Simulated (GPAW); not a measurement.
# Collinear magnetic orders of 1 ML Fe on Rh(001), 3 substrate layers with GPAW, part 2 of 2

Aim: find out whether 1 ML Fe on Rh(001), 3 substrate layers carries moments, and which collinear order costs least.

GPAW 26.7.0; PBE; plane waves with GPAW's PAW setups, scalar-relativistic.

So far, largest spin moment in the augmentation sphere (μB): step 2 (run 1 (ferro +)) 2.92.

### 3. Order 2, typed as antiferro q=(0,1/2,0) +-

Another pattern of signs weighs the neighbour shells otherwise.

This order needs a doubled cell of 8 atoms. Its mesh is chosen so that both cells sample the same points.

File order2.py:

```python
import json
import numpy as np
from ase import Atoms
from ase.parallel import paropen, parprint
from gpaw import GPAW

atoms = Atoms(['Rh', 'Rh', 'Rh', 'Rh', 'Rh', 'Rh', 'Fe', 'Fe'],
    cell=[[2.683965, 0.0, 0.0],
         [0.0, 5.36793, 0.0],
         [0.0, 0.0, 19.575722]],
    scaled_positions=[[0.0, 0.0, 0.357586],
         [0.0, 0.5, 0.357586],
         [0.5, 0.25, 0.454535],
         [0.5, 0.75, 0.454535],
         [0.0, 0.0, 0.551484],
         [0.0, 0.5, 0.551484],
         [0.5, 0.25, 0.642414],
         [0.5, 0.75, 0.642414]],
    pbc=True,
    magmoms=[0.0, 0.0, 0.0, 0.0, 0.0, 0.0, 2.8, -2.8])
atoms.calc = GPAW(mode={'name': 'pw', 'ecut': 500},
    xc='PBE',
    kpts={'size': (12, 6, 1), 'gamma': True},
    occupations={'name': 'fermi-dirac', 'width': 0.05},
    convergence={'density': 1e-05, 'energy': 1e-05},
    maxiter=250,
    symmetry={'tolerance': 1e-4},
    txt='order2.txt')
e = atoms.get_potential_energy(force_consistent=True)
res = {'free_energy': e, 'energy_sigma0': atoms.get_potential_energy(), 'fermi_energy': atoms.calc.get_fermi_level()}
res['moments'] = atoms.get_magnetic_moments().tolist()
res['total'] = atoms.get_magnetic_moment()
parprint('site moments (muB):', np.round(res['moments'], 3))
parprint(f"total moment: {res['total']:.3f} muB")
parprint(f'free energy: {e:.6f} eV')
atoms.calc.write('order2.gpw')
with paropen('results.json', 'w') as f:
    json.dump(res, f)
```

Started as:

```sh
$ OMP_NUM_THREADS=1 mpirun -n 4 gpaw python order2.py > order2.log
```

Numbers of over 12 decimals in the logs are rounded to 6 here.

The program printed:

```text
site moments (muB): [ 0.     0.     0.168 -0.168 -0.    -0.     2.834 -2.834]
total moment: 0.000 muB
free energy: -57.555337 eV

--- order2.txt ---
Input parameters:
  mode=PW(ecut=500),
  convergence={'density': 1e-05, 'energy': 1e-05},
  kpts=MonkhorstPack(size=(12, 6, 1), gamma=True),
  maxiter=250,
  occupations=Occupations(name='fermi-dirac', width=0.05),
  symmetry=Symmetry(tolerance=0.0001),
  xc=XC(name='PBE')

Diagonalizing LCAO Hamiltonian
Converting LCAO to pw mode
    .------.
   /|      |
  / |      |
 *  |      |
 |  |      |
 |  |      |
 |  |      |
 |  |      |
 |  |      |
 |  |  Fe  |
 |  |      |
 |  |Fe    |
 | Rh      |
 |  |      |
 Rh |  Rh  |
 |  |Rh    |
 |  |      |
 | Rh      |
 Rh |      |
 |  |      |
 |  |      |
 |  |      |
 |  |      |
 |  |      |
 |  .------.
 | /      /
 |/      /
 *------*

Atoms  # Å, Bohr magnetons
|   | symbol |        x |        y |         z |    initial magnetic moments |
|---|--------|----------|----------|-----------|-----------------------------|
| 0 |     Rh | 0.000000 | 0.000000 |  7.000004 | ( 0.0000,  0.0000,  0.0000) |
| 1 |     Rh | 0.000000 | 2.683965 |  7.000004 | ( 0.0000,  0.0000,  0.0000) |
| 2 |     Rh | 1.341983 | 1.341983 |  8.897851 | ( 0.0000,  0.0000,  0.0000) |
| 3 |     Rh | 1.341983 | 4.025948 |  8.897851 | ( 0.0000,  0.0000,  0.0000) |
| 4 |     Rh | 0.000000 | 0.000000 | 10.795697 | ( 0.0000,  0.0000,  0.0000) |
| 5 |     Rh | 0.000000 | 2.683965 | 10.795697 | ( 0.0000,  0.0000,  0.0000) |
| 6 |     Fe | 1.341983 | 1.341983 | 12.575718 | ( 0.0000,  0.0000,  2.8000) |
| 7 |     Fe | 1.341983 | 4.025948 | 12.575718 | ( 0.0000,  0.0000, -2.8000) |

Unit cell  # Å
| periodic |        x |        y |         z |   lengths |    angles |
|----------|----------|----------|-----------|-----------|-----------|
|      yes | 2.683965 | 0.000000 |  0.000000 |  2.683965 | 90.000000 |
|      yes | 0.000000 | 5.367930 |  0.000000 |  5.367930 | 90.000000 |
|      yes | 0.000000 | 0.000000 | 19.575722 | 19.575722 | 90.000000 |

Number of symmetries: 2

BZ-sampling:
  Number of BZ points: 72
  Number of IBZ points: 28

  Monkhorst-Pack size: [12, 6, 1]
  Monkhorst-Pack shift: [0.041667, 0.083333, 0.0]

Plane wave coefficients: 7215
Cutoff: 500.0 eV

Spin-components: 2 (collinear spins)
Bands:           68
Projectors:      48
Spin-degeneracy: 1
Datatype:        complex128

Parallelization:
  kpt:    4
  domain: 1
  band:   1

Density:
  Valence electrons: 106.0
  Components: 2
  Grid points: [ 14  28 105]
  Charge: 0.0  # |e|

Potential:
  Grid points: [ 14  28 105]

[... setups left out ...]
Reference energy: -850046.791201  # eV

eigensolver:
  PPCG
  Converge bands: occupied
  niter=2

density mixing:
  MSR1-Mixer
  Pratt-step length: 0.05
  Maximum mixing coefficient: 0.75
  Old densities: 10
  SVD Regularization: 0.005
  Good broyden scale: 1.0
  Trust region scale: 1.0
  Backstep threshold: 4.0
  History deletion threshold: 6.0
  Fourier metric: weight=20.0, sigma=0.015

occupation numbers:
  Fermi-Dirac:
    width: 0.0500  # eV

poisson solver:
  ecut: 4000.0  # eV

xc functional:
  name: PBE with 2 nearest neighbor stencil

convergence criteria:
- Maximum integral of absolute [dens]ity change: 1e-05 electrons / valence electron
- Maximum [total energy] change in last 3 cyles: 1e-05 eV / valence electron
- Maximum integral of absolute [eigenst]ate change: 4e-08 eV^2 / valence electron
maximum number of iterations: 250

SCF iterations
|iter     |      energy | eigst |  dens |  magmom |
|---------|-------------|-------|-------|---------|
|iter:   1|       0s |  -67.746321 | +0.31 |       |  +0.0000|
|iter:   2|      11s | -118.288583 | -0.18 | -0.71 |  -0.0000|
|iter:   3|      23s |  -61.636804 | -0.56 | -0.56 |  -0.0000|
|iter:   4|      35s |  -60.616716 | -1.58 | -1.04 |  -0.0000|
|iter:   5|      46s |  -59.422013 | -1.85 | -1.01 |  +0.0000|
|iter:   6|      58s |  -58.836423 | -1.76 | -1.17 |  -0.0000|
|iter:   7|      70s |  -57.978004 | -1.64 | -1.19 |  -0.0000|
|iter:   8|      81s |  -57.455922 | -2.01 | -1.28 |  -0.0000|
|iter:   9|      93s |  -57.479965 | -2.18 | -1.55 |  -0.0000|
|iter:  10|     105s |  -57.387908 | -2.93 | -1.51 |  -0.0000|
[... 14 iterations left out ...]
|iter:  25|     280s |  -57.505802c| -7.20 | -4.36 |  -0.0000|
|iter:  26|     292s |  -57.505815c| -6.96 | -4.36 |  +0.0000|
|iter:  27|     304s |  -57.505805c| -7.21 | -4.11 |  +0.0000|
|iter:  28|     315s |  -57.505809c| -7.89c| -4.63 |  -0.0000|
|iter:  29|     327s |  -57.505812c| -8.02c| -4.54 |  +0.0000|
|iter:  30|     333s |  -57.505809c| -7.88c| -4.72 |  -0.0000|
|iter:  31|     338s |  -57.505811c| -7.61c| -4.68 |  -0.0000|
|iter:  32|     350s |  -57.505888c| -6.66 | -4.59 |  +0.0000|
|iter:  33|     362s |  -57.505815c| -6.74 | -3.36 |  -0.0000|
|iter:  34|     367s |  -57.505815c| -7.94c| -5.36c|  +0.0000|

Converged in 34 steps
Energy contributions relative to reference atoms: (reference = -850046.791201)

Energy contributions:
  Kinetic:          -5.707944
  Coulomb:          -6.427614
  Zero:             -0.393731
  External:          0.000000
  Xc:              -44.927002
  Entropy:          -0.099046
  Spinorbit:         0.000000
  ----------------------------
  Free energy:     -57.555337
  Extrapolated:    -57.505815

dipole moment: (-32.295121, -32.295155, 0.121857)  # |e|*Ang

Total magnetic moment: (0.000000, 0.000000, 0.000004)

Local magnetic moments
|        x |        y |         z |
|----------|----------|-----------|
| 0.000000 | 0.000000 |  0.000000 |  # Rh   0
| 0.000000 | 0.000000 |  0.000000 |  # Rh   1
| 0.000000 | 0.000000 |  0.168015 |  # Rh   2
| 0.000000 | 0.000000 | -0.168015 |  # Rh   3
| 0.000000 | 0.000000 | -0.000000 |  # Rh   4
| 0.000000 | 0.000000 | -0.000000 |  # Rh   5
| 0.000000 | 0.000000 |  2.834380 |  # Fe   6
| 0.000000 | 0.000000 | -2.834376 |  # Fe   7

Fermi level: 1.508
Eigenvalues  # (at kpt = [-0.000, 0.000, 0.000])
| band index |      eig [eV] | occ [0-1] |      eig [eV] | occ [0-1] |
|------------|---------------|-----------|---------------|-----------|
|          0 |       -45.475 |     1.000 |       -45.475 |     1.000 |
|        ... |               |           |               |           |
|         44 |         0.257 |     1.000 |         0.257 |     1.000 |
|         45 |         0.287 |     1.000 |         0.287 |     1.000 |
|         46 |         0.622 |     1.000 |         0.622 |     1.000 |
|         47 |         0.716 |     1.000 |         0.716 |     1.000 |
|         48 |         0.769 |     1.000 |         0.769 |     1.000 |
|         49 |         0.804 |     1.000 |         0.804 |     1.000 |
|         50 |         0.894 |     1.000 |         0.894 |     1.000 |
|         51 |         1.494 |     0.574 |         1.494 |     0.574 |
|         52 |         1.556 |     0.279 |         1.556 |     0.279 |
|         53 |         1.587 |     0.173 |         1.587 |     0.173 |
|         54 |         1.671 |     0.037 |         1.671 |     0.037 |
|         55 |         1.843 |     0.001 |         1.843 |     0.001 |
|         56 |         1.993 |     0.000 |         1.993 |     0.000 |
|         57 |         2.092 |     0.000 |         2.092 |     0.000 |
|         58 |         2.094 |     0.000 |         2.094 |     0.000 |
|         59 |         2.245 |     0.000 |         2.245 |     0.000 |
|        ... |               |           |               |           |
|         67 |         5.896 |     0.000 |         5.896 |     0.000 |

No gap
No difference between direct/indirect transitions
```

Run time: 6.4 min. Hardware: 4 MPI ranks of Arm Neoverse V1, shared host; peak memory 1.6 GiB.

Spin moment in the augmentation sphere by atom:

```csv
atom,spin moment in the augmentation sphere (μB)
Rh1,0.00
Rh2,0.00
Rh3,0.17
Rh4,-0.17
Rh5,0.00
Rh6,0.00
Fe7,2.83
Fe8,-2.83
```

Read from the output:

- magnetization: 0 μB
- final state: antiferromagnetic

It lies 8.48 meV a seeded atom over the first start, and its largest moment is 2.83 μB against 2.92 μB.

### 4. Run 3 (antiferro q=(1/2,1/2,0) +-)

Reversing part of the moments tests the sign of the couplings between them.

The cell is doubled to 8 atoms to hold this order. Its mesh is chosen so that both cells sample the same points.

File order3.py:

```python
import json
import numpy as np
from ase import Atoms
from ase.parallel import paropen, parprint
from gpaw import GPAW

atoms = Atoms(['Rh', 'Rh', 'Rh', 'Rh', 'Rh', 'Rh', 'Fe', 'Fe'],
    cell=[[5.36793, 0.0, 0.0],
         [2.683965, 2.683965, 0.0],
         [0.0, 0.0, 19.575722]],
    scaled_positions=[[0.0, 0.0, 0.357586],
         [0.5, 0.0, 0.357586],
         [0.0, 0.5, 0.454535],
         [0.5, 0.5, 0.454535],
         [0.0, 0.0, 0.551484],
         [0.5, 0.0, 0.551484],
         [0.0, 0.5, 0.642414],
         [0.5, 0.5, 0.642414]],
    pbc=True,
    magmoms=[0.0, 0.0, 0.0, 0.0, 0.0, 0.0, 2.8, -2.8])
atoms.calc = GPAW(mode={'name': 'pw', 'ecut': 500},
    xc='PBE',
    kpts={'size': (6, 12, 1), 'gamma': True},
    occupations={'name': 'fermi-dirac', 'width': 0.05},
    convergence={'density': 1e-05, 'energy': 1e-05},
    maxiter=250,
    symmetry={'tolerance': 1e-4},
    txt='order3.txt')
e = atoms.get_potential_energy(force_consistent=True)
res = {'free_energy': e, 'energy_sigma0': atoms.get_potential_energy(), 'fermi_energy': atoms.calc.get_fermi_level()}
res['moments'] = atoms.get_magnetic_moments().tolist()
res['total'] = atoms.get_magnetic_moment()
parprint('site moments (muB):', np.round(res['moments'], 3))
parprint(f"total moment: {res['total']:.3f} muB")
parprint(f'free energy: {e:.6f} eV')
atoms.calc.write('order3.gpw')
with paropen('results.json', 'w') as f:
    json.dump(res, f)
```

Started as:

```sh
$ OMP_NUM_THREADS=1 mpirun -n 4 gpaw python order3.py > order3.log
```

The program printed:

```text
site moments (muB): [ 0.    -0.    -0.167  0.167 -0.     0.     2.879 -2.879]
total moment: 0.000 muB
free energy: -57.557375 eV

--- order3.txt ---
Input parameters:
  mode=PW(ecut=500),
  convergence={'density': 1e-05, 'energy': 1e-05},
  kpts=MonkhorstPack(size=(6, 12, 1), gamma=True),
  maxiter=250,
  occupations=Occupations(name='fermi-dirac', width=0.05),
  symmetry=Symmetry(tolerance=0.0001),
  xc=XC(name='PBE')
[...]
|         44 |         0.794 |     1.000 |         0.794 |     1.000 |
[...]
|         54 |         2.177 |     0.000 |         2.177 |     0.000 |
|         55 |         2.220 |     0.000 |         2.220 |     0.000 |
|         56 |         2.228 |     0.000 |         2.228 |     0.000 |
|        ... |               |           |               |           |
|         67 |         7.916 |     0.000 |         7.916 |     0.000 |

No gap
No difference between direct/indirect transitions

[key lines of the parts left out:]
Free energy:     -57.557375
Converged in 30 steps
dipole moment: (-93.896134, -32.294107, 0.086734)  # |e|*Ang
Fermi level: 1.427
```

Run time: 9.2 min. Hardware: 4 MPI ranks; peak memory 2 GiB; 37 min of CPU time.

Spin moment in the augmentation sphere by atom:

```csv
atom,spin moment in the augmentation sphere (μB)
Rh1,0.00
Rh2,0.00
Rh3,-0.17
Rh4,0.17
Rh5,0.00
Rh6,0.00
Fe7,2.88
Fe8,-2.88
```

Read from the output:

| Property | Result |
| --- | --- |
| magnetization | 0 μB |
| final state | antiferromagnetic |

It lies 7.46 meV a seeded atom over the first start, and its largest moment is 2.88 μB against 2.92 μB.

### 5. Start 4: no spin polarisation

This run holds no moments, which gives a state to set the others against.

File nospin.py:

```python
import json
import numpy as np
from ase import Atoms
from ase.parallel import paropen, parprint
from gpaw import GPAW

atoms = Atoms(['Rh', 'Rh', 'Rh', 'Fe'],
    cell=[[2.683965, 0.0, 0.0],
         [0.0, 2.683965, 0.0],
         [0.0, 0.0, 19.575722]],
    scaled_positions=[[0.0, 0.0, 0.357586],
         [0.5, 0.5, 0.454535],
         [0.0, 0.0, 0.551484],
         [0.5, 0.5, 0.642414]],
    pbc=True)
atoms.calc = GPAW(mode={'name': 'pw', 'ecut': 500},
    xc='PBE',
    kpts={'size': (12, 12, 1), 'gamma': True},
    occupations={'name': 'fermi-dirac', 'width': 0.05},
    convergence={'density': 1e-05, 'energy': 1e-05},
    maxiter=250,
    symmetry={'tolerance': 1e-4},
    txt='nospin.txt')
e = atoms.get_potential_energy(force_consistent=True)
res = {'free_energy': e, 'energy_sigma0': atoms.get_potential_energy(), 'fermi_energy': atoms.calc.get_fermi_level()}
parprint(f'free energy: {e:.6f} eV')
atoms.calc.write('nospin.gpw')
with paropen('results.json', 'w') as f:
    json.dump(res, f)
```

Started as:

```sh
$ OMP_NUM_THREADS=1 mpirun -n 4 gpaw python nospin.py > nospin.log
```

The program printed:

```text
free energy: -27.993515 eV

--- nospin.txt ---
Input parameters:
  mode=PW(ecut=500),
  convergence={'density': 1e-05, 'energy': 1e-05},
  kpts=MonkhorstPack(size=(12, 12, 1), gamma=True),
  maxiter=250,
  occupations=Occupations(name='fermi-dirac', width=0.05),
  symmetry=Symmetry(tolerance=0.0001),
  xc=XC(name='PBE')

Diagonalizing LCAO Hamiltonian
Converting LCAO to pw mode
   .------.
  /|      |
 * |      |
[...]
|        ... |               |           |
|         18 |        -0.505 |     2.000 |
|         19 |        -0.164 |     2.000 |
|         20 |        -0.054 |     2.000 |
|         21 |        -0.054 |     2.000 |
[...]
|         31 |         2.011 |     0.000 |
|         32 |         2.097 |     0.000 |
|         33 |         3.673 |     0.000 |
|        ... |               |           |
|         35 |         6.417 |     0.000 |

No gap
No difference between direct/indirect transitions

[key lines of the parts left out:]
Free energy:     -27.993515
Converged in 28 steps
dipole moment: (-16.161824, -16.161824, 0.018698)  # |e|*Ang
Fermi level: 1.252
```

Run time: 36 s. Hardware: 4 MPI ranks; peak memory 0.82 GiB; 2.4 min of CPU time.

Read from the output:

```yaml
final_state: non-magnetic (no spin polarisation)
```

It lies 793 meV a seeded atom over the first start.

### 6. Ranking

These are free energies at a smearing of 0.05 eV, so its entropy term is in the differences. They are divided by the number of seeded atoms, so that cells of unlike size compare. Wavevectors q in the names are fractions of the reciprocal vectors of the first run's cell.

Orders:

```csv
start,final state,typed order kept,energy over the lowest (meV a seeded atom),largest site moment (μB),net moment (μB a primitive cell),mesh matched,CPU time (s)
ferro +,ferromagnetic,yes,0,2.916,3.219,yes,313.3
"antiferro q=(0,1/2,0) +-",antiferromagnetic,yes,8.479,2.834,0,yes,1547
"antiferro q=(1/2,1/2,0) +-",antiferromagnetic,yes,7.46,2.879,0,yes,2218
no spin polarisation,non-magnetic,-,792.6,0,0,yes,144.7
```

### 7. What came out

* lowest state found: ferromagnetic (typed ferro +)
* largest site moment: 2.92 μB
* next state: antiferromagnetic, 7.46 meV a seeded atom higher
* energy gained by spin polarisation: 793 meV a seeded atom

In words: The lowest state found is ferromagnetic, reached from the start ferro +, with moments up to 2.92 μB. The next state costs 7.5 meV a seeded atom. This is the lowest of 4 finished starts, no proof of the ground state.

[Logs and program files are shortened in this print: banners, set-up blocks, solver, clock and traceback lines can be left out without a mark of their own.]

[Logs are printed without paths, hosts, clocks, repeated set-up lines and the standing remarks that a program may print on its own settings, such as how far it seeks lower states.]

[Hosts, paths, dates, database ids (printed as entryN), source tags and the programs' standing remarks are cut or masked in the printed files.]

[Where a cell is said to come from a database of computed structures, the database is the Materials Project.]
